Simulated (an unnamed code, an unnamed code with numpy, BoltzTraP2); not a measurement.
# KAgF2 (invented, alpha-NaFeO2 type): Seebeck coefficient, 900 K against p-type doping, fitted and tested on a withheld row

System: KAgF2 (invented, alpha-NaFeO2 type), 1 K, 1 Ag and 2 F in the cell, space group R-3m. Cell as run: a = 6.274, b = 6.274, c = 6.274 Å, angles 34.5, 34.5, 34.5°, 4 atoms. From the study “Band extrema and thermoelectric coefficients of KAgF2 (invented, alpha-NaFeO2 type)”.

Method: DFT PBE, scalar-relativistic, plane waves, PAW (unnamed code). Settings shared by all rows: cutoff 420 eV. Semilocal functionals usually give gaps that are too small, and light masses that are too light along with them. Spin–orbit coupling is left out, which can shift and split bands of the heavier elements. The structure was built on a prototype and is not known to exist; its stability against other structures was not tested.

Boltzmann transport in rigid bands with a constant relaxation time, without phonon drag. Mean of the diagonal.

The table, with one value held back:

```
p-type doping (cm⁻³)  Seebeck coefficient, 900 K (μV/K)
            1.000e17                              420.4
            1.000e18                              924.9
            3.000e18                              840.0
            1.000e19                              737.4
            3.000e19                              642.8
            1.000e20                                  ?
            3.000e20                              444.1
            1.000e21                              339.6
```

Q: What Seebeck coefficient, 900 K should the row at p-type doping = 1.000e20 cm⁻³ hold? Fit a suitable law to the other rows.

**Law.** For a non-degenerate semiconductor the Seebeck coefficient moves by (k/e) ln 10 = 198 μV/K for each decade of carriers, a straight line in log10 n. Only rows with |S| over 200 μV/K (a picked bound, near the onset of degeneracy) and past any maximum of |S| are used. In symbols, S = c0 + c1 log10 n, with Seebeck coefficient, 900 K in μV/K.

**Fit.** Least squares on 5 rows: the means are 19.6862 for log10 n and 600.78 for the value; the sums about the means are Sxx = 4.32823 and Sxy = -858.845. So c1 = Sxy/Sxx = -198.428 and c0 = 600.78 − c1 × 19.6862 = 4507.08.

```
p-type doping (cm⁻³)  log10 n  computed     fit  computed − fit
            3.000e18   18.477     840.0  840.73           -0.73
            1.000e19       19     737.4  736.95            0.45
            3.000e19   19.477     642.8  642.30            0.50
            3.000e20   20.477     444.1  443.87            0.23
            1.000e21       21     339.6  340.09           -0.49
```

The slope is -198 μV/K a decade, 100 % of the non-degenerate 198.

**Prediction.** At p-type doping = 1.000e20 cm⁻³, log10 n = 20, so the law predicts 538.52 μV/K. The computed value is 539.0 μV/K, 0.48 above the prediction (0.1 % of it). The row lies between fitted rows, so this is an interpolation. The miss is about equal to the rms residual of the fit, 0.51.

Measured cost of this study's runs, whether or not they are used above (unnamed code, PBE, KAgF2, 4 atoms, cutoff 420 eV), all on 2 threads of Arm Neoverse V2, shared host:

| run | k-mesh | dense mesh | runs | wall time |
| --- | --- | --- | --- | --- |
| SCF | 6×6×6 | – | 1 | 1.6 s |
| cell relaxation | 9×9×9 | – | 2 | 18 to 46 s each |
| SCF, dense-mesh levels and bands, from a saved state | 9×9×9 | 18×18×18 | 1 | 26 s |
| SCF and states at listed k-points, from a saved state | 9×9×9 | – | 1 | 11 s |

[Launcher and loader lines and one remark on files are left out of these logs.]

[Logs are printed without paths, hosts, clocks, repeated set-up lines and the standing remarks that a program may print on its own settings, such as how far it seeks lower states.]

[Hosts, paths, dates, database ids (printed as entryN), source tags and the programs' standing remarks are cut or masked in the printed files.]
